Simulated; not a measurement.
# HfB2/SiC/Mg: conductance for both polarities, part 4 of 6

Both polarities of the barrier in HfB2/SiC/Mg, relaxed and compared. The lower electrode is HfB2 AlB2(0001), the upper one Mg hcp(0001); the barrier is SiC zinc blende(111) (whole bilayers). In the first transport cell, after relaxation, the nearest pair of electrode and barrier is Hf–C at 2.19 Å, along the normal, at the lower face and Mg–Si at 3.02 Å, at a slant, at the upper one. All share a net of side 3.15 Å, which strains the lower electrode by +0.0 %, the upper one by -1.2 % and the barrier by +1.7 %, against typed lattice constants near PBE's. The first steps treat the bulk electrodes alone.

PBE DFT, plane waves, PAW files (the session's first sound run).

So far, transmission at the Fermi level (a spin, zone mean): step 5 (transmission over a wide range of energy, polarity C face …) 5.3e-5. Also channels of the lower lead: step 5 0.340.

### 6. Conductance, polarity C face on the lower electrode, gap between the electrodes 12.76 Å

Level of this step: PBE DFT, plane waves, PAW files; ballistic transmission by layer matching between semi-infinite leads.

The conductance needs T(E) within ten thermal energies of the Fermi level, on steps under 1.5 kT, and a finer mesh (30×30), since the current can rest on few wavevectors.

Contents of input.yaml:

```yaml
crystal:
  lattice:
    - [3.15, 0.0, 0.0]
    - [-1.575, 2.7279800219, 0.0]
    - [0.0, 0.0, 70.1608252226]
  atoms:
    - { symbol: Hf, position: [0.0, 0.0, 0.0997707763] }
    - { symbol: B, position: [0.33333333, 0.66666667, 0.124608573] }
    - { symbol: B, position: [0.66666667, 0.33333333, 0.124608573] }
    - { symbol: Hf, position: [0.0, 0.0, 0.1494463697] }
    - { symbol: B, position: [0.33333333, 0.66666667, 0.1742841663] }
    - { symbol: B, position: [0.66666667, 0.33333333, 0.1742841663] }
    - { symbol: Hf, position: [0.0, 0.0, 0.199121963] }
    - { symbol: B, position: [0.33333333, 0.66666667, 0.2239597597] }
    - { symbol: B, position: [0.66666667, 0.33333333, 0.2239597597] }
    - { symbol: Hf, position: [0.0, 0.0, 0.2487975564] }
    - { symbol: B, position: [0.33333333, 0.66666667, 0.273635353] }
    - { symbol: B, position: [0.66666667, 0.33333333, 0.273635353] }
    - { symbol: Hf, position: [0.0, 0.0, 0.2984731497] }
    - { symbol: B, position: [0.33333333, 0.66666667, 0.3233109464] }
    - { symbol: B, position: [0.66666667, 0.33333333, 0.3233109464] }
    - { symbol: Hf, position: [0.0, 0.0, 0.3483573185] }
    - { symbol: C, position: [0.0, 0.0, 0.3796418424] }
    - { symbol: Si, position: [0.33333333, 0.66666667, 0.3877789225] }
    - { symbol: C, position: [0.33333333, 0.66666667, 0.4152338491] }
    - { symbol: Si, position: [0.66666667, 0.33333333, 0.4238054267] }
    - { symbol: C, position: [0.66666667, 0.33333333, 0.4511183128] }
    - { symbol: Si, position: [0.0, 0.0, 0.4596877441] }
    - { symbol: C, position: [0.0, 0.0, 0.4869850895] }
    - { symbol: Si, position: [0.33333333, 0.66666667, 0.4959515044] }
    - { symbol: Mg, position: [0.66666667, 0.33333333, 0.5302532145] }
    - { symbol: Mg, position: [0.33333333, 0.66666667, 0.5673148629] }
    - { symbol: Mg, position: [0.66666667, 0.33333333, 0.6043053474] }
    - { symbol: Mg, position: [0.33333333, 0.66666667, 0.641295832] }
    - { symbol: Mg, position: [0.66666667, 0.33333333, 0.6782863165] }
    - { symbol: Mg, position: [0.33333333, 0.66666667, 0.715276801] }
    - { symbol: Mg, position: [0.66666667, 0.33333333, 0.7522672856] }
    - { symbol: Mg, position: [0.33333333, 0.66666667, 0.7892577701] }
    - { symbol: Mg, position: [0.66666667, 0.33333333, 0.8262482546] }
    - { symbol: Mg, position: [0.33333333, 0.66666667, 0.8632387391] }
    - { symbol: Mg, position: [0.66666667, 0.33333333, 0.9002292237] }
kpoints:
  mp_grid: { grid: [12, 12, 1] }
scf:
  occupations: { method: fermi_dirac, width: 0.1 }
  max_iter: 150
hamiltonian:
  xc: pbe
output:
  transmission:
    kmesh: [30, 30]
    e_range: [-0.26, 0.27]
    de: 0.0375
    leads: [[6, 9], [29, 31]]
```

Command:

```bash
$ dft run input.yaml --threads 4 --pin off --max-ram 10240MiB --backend cpu --events-out ev --progress --plain --runs-dir out
```

Numbers of over 12 decimals in the logs are rounded to 6 here.

The program printed:

```text
[...]
Crystal: 35 atoms, lattice volume = 602.902 Å³
Basis set: ecut = 420 eV, 11671 PW (Γ)
Bands: 199, of which v1, the nominal top of the filled ones, is band 164 counted from 1 (163 counted from 0)
Symmetry: 6 space group operations
[...]
k-points: 19 of 144 (time reversal used)
[...]
SCF iter   1: F=—  HF=-120611.143826 eV  |F-HF|=—  |Δ(HF+E_count)|=         —  Δρ=1.08e-2  dr2=2.94e2  ethr=1.77e-3  ⟨swp⟩=10.6  Hψ=20117  notcnv=0  defer=101
[...]
SCF iter  10: F=-120610.172738 eV  HF=-120610.172738 eV  |F-HF|=2.23e-9  |Δ(HF+E_count)|=   3.70e-8  Δρ=1.15e-6  dr2=1.55e-8  ethr=3.05e-11  ⟨swp⟩=19.5  Hψ=17500  notcnv=0
SCF 1 converged in 10 iterations: F = -120610.172738 eV  dr2 = 1.55e-8
[...]
transmission: 498 of 4914 steps passed
transmission: 984 of 4914 steps passed
[...]
transmission: 4914 of 4914 steps passed
SCF converged after 10 iterations
Free energy (F): -120610.172738 eV
[...]
Internal energy: -120609.859109 eV  (E = F + TS)
E sigma→0 (E₀):  -120610.015923 eV
Entropy (-TS):   -0.313630 eV (-8.961 meV/atom)
Fermi energy:    8.933946 eV
[...]
--- Band table (eV; the first three rows and the last of 19) ---
  k-point 0: bands = [... 160 lower, 8.0695, 8.5247, 8.6351, 9.3068, 9.3914, 9.3914, 9.4082, 9.8061, ... 31 higher]
  k-point 1: bands = [... 160 lower, 7.9929, 8.5143, 8.6309, 9.0204, 9.3681, 9.4892, 9.5191, 9.8294, ... 31 higher]
  k-point 2: bands = [... 160 lower, 8.0129, 8.1363, 8.2842, 8.3860, 8.7624, 8.9488, 9.4356, 9.8441, ... 31 higher]
  k-point 18: bands = [... 160 lower, 8.7898, 8.8979, 8.9385, 9.0250, 9.0948, 9.1065, 9.1066, 9.2172, ... 31 higher]
--- Transmission ---
  basis      : 73 plane waves across, 54 finite elements along
  points     : 91, standing for a mesh of 30 x 30
  filling    : by the input's occupations and mesh, since the crystals that have channels conduct as metals do. If one of these is a semiconductor, that mesh has misplaced its level
[...]
filled         : 93.2 meV under the level at which it is neutral
    channels       : 3.211111e-1 a spin
    conductance    : 2.9100e14 S/m² at 300 K; may be off by some 0.0 % by where its bands' edges are placed, 20.1 % from the k-mesh, 5.4 % from the distance to neutral
    slowest decay  : 0.0129 /Å at (0.1000, 0.0667)
[...]
filled         : 34.4 meV under the level at which it is neutral
    channels       : 8.544444e-1 a spin
[...]
slowest decay  : 0.0160 /Å at (0.2333, 0.0667)
  junction   : crystal 0 to crystal 1, 15.54 to 48.19 Å
    transmission   : 2.279305e-4 a spin
    conductance    : 2.5813e11 S/m² at 300 K (2.8774e11 on every other point, 2.5916e11 on every other energy)
    error estimate : 0.4 % from the energy spacing and 0.2 % from band edges of the leads and from resonances (wavevectors taken as independent; lower de), 39.5 % from the k-mesh, 175.0 % from the steps of its leads' Hamiltonians or their offsets (lay more layers), 111.8 % from the distance to neutral
    resistance     : 3.8716e0 Ω µm² beyond half of each lead's own
```

Elapsed: 3.6 min, on 4 threads of Arm Neoverse V1, shared host; peak memory 3.4 GiB.

Numbers from this step:

- transmission at the Fermi level (a spin, zone mean): 2.28e-4
- channels of the lower lead: 0.3211
- channels of the upper lead: 0.8544
- ballistic conductance of the lower lead: 2.91e14 S/m²
- ballistic conductance of the upper lead: 7.81e14 S/m²
- junction conductance: 2.58e11 S/m²
- error estimates by source, in the log's order: 0.4, 0.2, 39.5, 175, 111.8 %
- resistance-area product beyond the leads: 3.872 Ω um²

One spin. Table of transmission, zone mean by energy, zero at the Fermi level:

```tsv
energy (eV)	transmission, zone mean
-0.260	2.2e-4
-0.223	1.9e-4
-0.185	1.2e-4
-0.147	1.5e-4
-0.110	1.8e-4
-0.072	2.0e-4
-0.035	2.1e-4
0.003	2.3e-4
0.040	3.9e-4
0.077	5.4e-4
0.115	6.8e-4
0.152	8.6e-4
0.190	0.00104
0.228	0.00130
0.265	0.00154
```

One spin. Open channels, zone mean against energy, zero at the Fermi level:

```tsv
energy (eV)	lower lead	upper lead
-0.260	0.188	0.801
-0.223	0.208	0.834
-0.185	0.201	0.861
-0.147	0.228	0.888
-0.110	0.268	0.854
-0.072	0.281	0.821
-0.035	0.308	0.874
0.003	0.321	0.854
0.040	0.334	0.908
0.077	0.328	0.921
0.115	0.328	0.908
0.152	0.408	0.868
0.190	0.421	0.921
0.228	0.401	0.981
0.265	0.401	1.00
```

Transmission over k1 and k2. At 0.0025 eV from the Fermi level.

Ten even steps from '_' (0.00 × 1e-3) to '@' (4.27 × 1e-3), each cell a mean:
```
______________++__**________________________________________
________________..++________________________________________
__________________++--______________________________________
--________________________________________--________________
====__________________::__________________%%________________
....::..__________________________________--____..__________
**==..==++______________..______________--**..==**__________
________..__....________..__..________::__..________________
__________________..__::..____..::__..______________________
______________________::..________....______________________
________________________..____..____::______________________
________________________::..________..::____________________
________________________..__::..____..::__..________________
______________________::________::..::________::..__________
--__________--::__++..______________________________++::__::
==__________==::__==::______________________________::--::::
..________________##__________________::__________________++
**________________**________________________________________
________________________________________----________________
__________________________________________**________________
__________________________________________==..--____________
____________%%____%%______________________@@__..%%__________
```
Columns: k1 (b1) from -0.5 to 0.467; rows upwards: k2 (b2) from -0.5 to 0.467.

G = 2.6e11 S/m² (1/G = 3.87 Ω µm²). The largest error estimate is 175 %, from the leads' potential steps. In the worse lead the potential repeats within 140 meV, which the program flags as too much for a lead, so G carries that doubt. By hand, Landauer's formula with T at one energy: G = (e²/h) ΣT / A = 3.874e-5 S × 4.6e-4 / 8.593 Å² = 2.1e11 S/m², with T summed over both spins. The printed value averages T over the Fermi window and is 1.3 times this.

### 7. Relaxing the interfaces, box 42.3 Å, polarity Si face on the lower electrode

This step: PBE DFT, plane waves, PAW files.

System of this step: HfB2/SiC/Mg. The cell holds 18 atoms: 4 B, 2 Hf, 4 Si, 4 C and 4 Mg. Its edges and angles: a = 3.150 Å, b = 3.150 Å, c = 42.339 Å, α = 90.0°, β = 90.0°, γ = 120.0°. Vacuum lies along c.

The new interface needs a relaxation of its own, since bond lengths at the faces set the dipole and the overlap. A short slab in vacuum serves: only the barrier and the layers next to it are taken over, and later cells can add or drop layers in the barrier's middle. The dipole correction removes the field that unlike faces would set up across the vacuum.

Contents of input.yaml:

```yaml
crystal:
  lattice:
    - [3.15, 0.0, 0.0]
    - [-1.575, 2.7279800219, 0.0]
    - [0.0, 0.0, 42.3387015046]
  atoms:
    - { symbol: B, position: [0.33333333, 0.66666667, 0.1889524174] }
    - { symbol: B, position: [0.66666667, 0.33333333, 0.1889524174] }
    - { symbol: Hf, position: [0.0, 0.0, 0.2301676635] }
    - { symbol: B, position: [0.33333333, 0.66666667, 0.2713829095] }
    - { symbol: B, position: [0.66666667, 0.33333333, 0.2713829095] }
    - { symbol: Hf, position: [0.0, 0.0, 0.3125981556] }
    - { symbol: Si, position: [0.0, 0.0, 0.3813295974] }
    - { symbol: C, position: [0.66666667, 0.33333333, 0.3960830916] }
    - { symbol: Si, position: [0.66666667, 0.33333333, 0.4403435741] }
    - { symbol: C, position: [0.33333333, 0.66666667, 0.4550970683] }
    - { symbol: Si, position: [0.33333333, 0.66666667, 0.4993575508] }
    - { symbol: C, position: [0.0, 0.0, 0.514111045] }
    - { symbol: Si, position: [0.0, 0.0, 0.5583715275] }
    - { symbol: C, position: [0.66666667, 0.33333333, 0.5731250216] }
    - { symbol: Mg, position: [0.66666667, 0.33333333, 0.6255593175] }
    - { symbol: Mg, position: [0.33333333, 0.66666667, 0.6873887392] }
    - { symbol: Mg, position: [0.66666667, 0.33333333, 0.7492181609] }
    - { symbol: Mg, position: [0.33333333, 0.66666667, 0.8110475826] }
kpoints:
  mp_grid: { grid: [8, 8, 1] }
scf:
  occupations: { method: fermi_dirac, width: 0.1 }
  max_iter: 150
hamiltonian:
  xc: pbe
efield:
  axis: 3
  dipole_correction: true
relax:
  f_tol: 0.04
  max_steps: 90
output:
  forces: true
```

The program printed:

```text
[...]
Crystal: 18 atoms, lattice volume = 363.822 Å³
Basis set: ecut = 420 eV, 7029 PW (Γ), exchange–correlation on 48×48×576 points (8 copies of the dense FFT grid, shifted against one another)
Bands: 86, of which v1, the nominal top of the filled ones, is band 68 counted from 1 (67 counted from 0)
Symmetry: 6 space group operations
[...]
k-points: 10 of 64 (time reversal used)
[...]
SCF iter   1: F=—  HF=-43310.948473 eV  |F-HF|=—  |Δ(HF+E_count)|=         —  Δρ=8.33e-3  dr2=1.91e1  ethr=1.77e-3  p=0.078 e·Å  D=3.86e-2 V/Å  ΔV_dip=-1.63 eV  dr2_dipole=2.33e1  V_vac-E_F(+/−)=4.11/5.74 eV  ⟨swp⟩=13.0  Hψ=5252  notcnv=0  defer=35
[...]
SCF iter   8: F=-43310.679825 eV  HF=-43310.679836 eV  |F-HF|=1.15e-5  |Δ(HF+E_count)|=   1.09e-6  Δρ=1.05e-5  dr2=6.59e-6  ethr=2.94e-8  p=0.120 e·Å  D=5.96e-2 V/Å  ΔV_dip=-2.52 eV  dr2_dipole=5.24e-6  V_vac-E_F(+/−)=3.69/6.22 eV  ⟨swp⟩=4.0  Hψ=2690  notcnv=0
[...]
SCF 1 converged in 8 iterations: F = -43310.679825 eV  dr2 = 6.59e-6
[...]
relax step   1: F+E_penalty+E_count = -43310.67982480 eV  Δ(F+E_penalty+E_count) = +0.000e0 eV  max|allowed force component| = 1.701e0 eV/Å  Δτ_max = 0.0000 Å  (8 SCF iters, dr2 threshold 4.00e-5 eV, accepted)
[...]
SCF iter   1: F=—  HF=-43311.046187 eV  |F-HF|=—  |Δ(HF+E_count)|=         —  Δρ=1.12e-2  dr2=4.52e0  ethr=3.10e-3  p=0.120 e·Å  D=5.96e-2 V/Å  ΔV_dip=-2.52 eV  dr2_dipole=1.02e0  V_vac-E_F(+/−)=3.69/6.22 eV  ⟨swp⟩=6.0  Hψ=2623  notcnv=0  defer=26
[...]
SCF iter   7: F=-43310.831357 eV  HF=-43310.831426 eV  |F-HF|=6.88e-5  |Δ(HF+E_count)|=   9.39e-5  Δρ=7.12e-5  dr2=4.54e-5  ethr=7.35e-8  p=0.109 e·Å  D=5.42e-2 V/Å  ΔV_dip=-2.30 eV  dr2_dipole=4.72e-5  V_vac-E_F(+/−)=3.72/6.01 eV  ⟨swp⟩=4.1  Hψ=3607  notcnv=0
[...]
SCF 2 converged in 7 iterations: F = -43310.831357 eV  dr2 = 4.54e-5
relax step   2: F+E_penalty+E_count = -43310.83135683 eV  Δ(F+E_penalty+E_count) = -1.515e-1 eV  max|allowed force component| = 7.045e-1 eV/Å  Δτ_max = 0.1948 Å  (7 SCF iters, dr2 threshold 1.00e-4 eV, accepted)
[...]
SCF iter   6: F=-43310.855662 eV  HF=-43310.855702 eV  |F-HF|=3.99e-5  |Δ(HF+E_count)|=   1.61e-5  Δρ=4.70e-5  dr2=2.44e-5  ethr=2.28e-8  p=0.108 e·Å  D=5.37e-2 V/Å  ΔV_dip=-2.27 eV  dr2_dipole=1.82e-5  V_vac-E_F(+/−)=3.72/6.00 eV  ⟨swp⟩=4.9  Hψ=3658  notcnv=0
SCF 3 converged in 6 iterations: F = -43310.855662 eV  dr2 = 2.44e-5
relax step   3: F+E_penalty+E_count = -43310.85566205 eV  Δ(F+E_penalty+E_count) = -2.431e-2 eV  max|allowed force component| = 3.243e-1 eV/Å  Δτ_max = 0.0719 Å  (6 SCF iters, dr2 threshold 3.10e-5 eV, accepted)
[...]
relax step   4: F+E_penalty+E_count = -43310.86403479 eV  Δ(F+E_penalty+E_count) = -8.373e-3 eV  max|allowed force component| = 6.795e-2 eV/Å  Δτ_max = 0.0279 Å  (7 SCF iters, dr2 threshold 1.80e-5 eV, accepted)
SCF iter   1: F=—  HF=-43310.864342 eV  |F-HF|=—  |Δ(HF+E_count)|=         —  Δρ=2.50e-4  dr2=2.83e-3  ethr=1.39e-5  p=0.109 e·Å  D=5.45e-2 V/Å  ΔV_dip=-2.31 eV  dr2_dipole=1.24e-3  V_vac-E_F(+/−)=3.72/6.02 eV  ⟨swp⟩=2.1  Hψ=1284  notcnv=0  defer=58
[...]
SCF iter   7: F=-43310.864301 eV  HF=-43310.864301 eV  |F-HF|=5.84e-9  |Δ(HF+E_count)|=   2.49e-9  Δρ=1.02e-6  dr2=1.44e-8  ethr=7.35e-11  p=0.109 e·Å  D=5.43e-2 V/Å  ΔV_dip=-2.30 eV  dr2_dipole=5.75e-9  V_vac-E_F(+/−)=3.72/6.02 eV  ⟨swp⟩=5.1  Hψ=2963  notcnv=0
SCF 5 converged in 7 iterations: F = -43310.864301 eV  dr2 = 1.44e-8
relax step   5: F+E_penalty+E_count = -43310.86430115 eV  Δ(F+E_penalty+E_count) = -2.664e-4 eV  max|allowed force component| = 3.510e-3 eV/Å  Δτ_max = 0.0029 Å  (7 SCF iters, accepted)
SCF converged after 7 iterations
Free energy (F): -43310.864301 eV
[...]
Internal energy: -43310.657954 eV  (E = F + TS)
E sigma→0 (E₀):  -43310.761128 eV
Entropy (-TS):   -0.206347 eV (-11.464 meV/atom)
Fermi energy:    5.117362 eV
Dipole field:    D = 0.054266 V/Å  (p = 0.109108 e·Å, saw-weighted, corrected)
Work function:   Φ+ = 3.7206 eV   Φ− = 6.0182 eV
[...]
--- Forces (eV/Å), atoms counted from 1 ---
  atom   1  B     -0.00000000     0.00000000     0.00052740
  atom   2  B      0.00000000    -0.00000000     0.00019540
  atom   3  Hf     0.00000000    -0.00000000    -0.00013500
  atom   4  B     -0.00000000     0.00000000    -0.00030695
  atom   5  B      0.00000000    -0.00000000    -0.00032353
  atom   6  Hf     0.00000000    -0.00000000    -0.00162685
  atom   7  Si     0.00000000    -0.00000000    -0.00164610
  atom   8  C     -0.00000000     0.00000000     0.00083735
  atom   9  Si     0.00000000    -0.00000000    -0.00175794
  atom  10  C     -0.00000000     0.00000000     0.00351072
  atom  11  Si     0.00000000    -0.00000000     0.00094710
  atom  12  C     -0.00000000     0.00000000    -0.00116203
  atom  13  Si     0.00000000    -0.00000000     0.00074980
  atom  14  C     -0.00000000     0.00000000     0.00202073
  atom  15  Mg    -0.00000000     0.00000000    -0.00106625
  atom  16  Mg     0.00000000    -0.00000000     0.00020501
  atom  17  Mg    -0.00000000     0.00000000    -0.00073611
  atom  18  Mg     0.00000000    -0.00000000    -0.00022188
  max |Σ_I F_I| component: 1.09e-5 eV/Å
--- Relaxed structure (5 steps of the walk, 5 accepted, 0 SCFs on fresh bases) ---
  F+E_penalty+E_count = -43310.86430115 eV   max|allowed force component| = 3.510e-3 eV/Å
  atoms:
    - { symbol: B, position: [0.333333, 0.666667, 0.192061] }
    - { symbol: B, position: [0.666667, 0.333333, 0.192071] }
[...]
- { symbol: B, position: [0.333333, 0.666667, 0.272486] }
    - { symbol: B, position: [0.666667, 0.333333, 0.272572] }
[...]
- { symbol: Si, position: [-1.874634961418678e-17, 1.439177995267417e-17, 0.381071] }
    - { symbol: C, position: [0.666667, 0.333333, 0.396039] }
    - { symbol: Si, position: [0.666667, 0.333333, 0.441125] }
    - { symbol: C, position: [0.333333, 0.666667, 0.455500] }
    - { symbol: Si, position: [0.333333, 0.666667, 0.500750] }
    - { symbol: C, position: [-1.8212224981988824e-17, 1.439177995267417e-17, 0.514927] }
    - { symbol: Si, position: [-1.748272815213541e-17, 1.4391779952674174e-17, 0.560654] }
    - { symbol: C, position: [0.666667, 0.333333, 0.573227] }
    - { symbol: Mg, position: [0.666667, 0.333333, 0.624121] }
    - { symbol: Mg, position: [0.333333, 0.666667, 0.684033] }
    - { symbol: Mg, position: [0.666667, 0.333333, 0.744111] }
    - { symbol: Mg, position: [0.333333, 0.666667, 0.806040] }
```

It took 36 s on 4 threads; peak memory 1.1 GiB.

Relaxation path:

```tsv
step	energy less that of the first step (eV)	largest force component (eV/Å)
1	0.0000	1.7013
2	-0.1515	0.7045
3	-0.1758	0.3243
4	-0.1842	0.0679
5	-0.1845	0.0035
```

Forces are held to the 6 operations that the run works with; a distortion that breaks them can't arise in this run.

The atoms that moved most (Å):

```tsv
atom	dx	dy	dz	length
Mg17	0.000	0.000	-0.216	0.216
Mg18	0.000	0.000	-0.212	0.212
Mg16	0.000	0.000	-0.142	0.142
B2	0.000	0.000	0.132	0.132
B1	0.000	0.000	0.132	0.132
Si13	0.000	0.000	0.097	0.097
Mg15	0.000	0.000	-0.061	0.061
Si11	0.000	0.000	0.059	0.059
```

Numbers from this step:

```yaml
free_energy: -43310.8643 eV
fermi_energy: 5.117 eV
```

The largest force component on a free atom ends at 0.0035 eV/Å. At one or more of this run's solves the program warned of density in the dipole ramp over its bound, where dipole, forces and levels can be off.

(Continued in part 5 of 6.)

[Logs are printed without paths, hosts, clocks, repeated set-up lines and the standing remarks that a program may print on its own settings, such as how far it seeks lower states.]

[Hosts, paths, dates, database ids (printed as entryN), source tags and the programs' standing remarks are cut or masked in the printed files.]
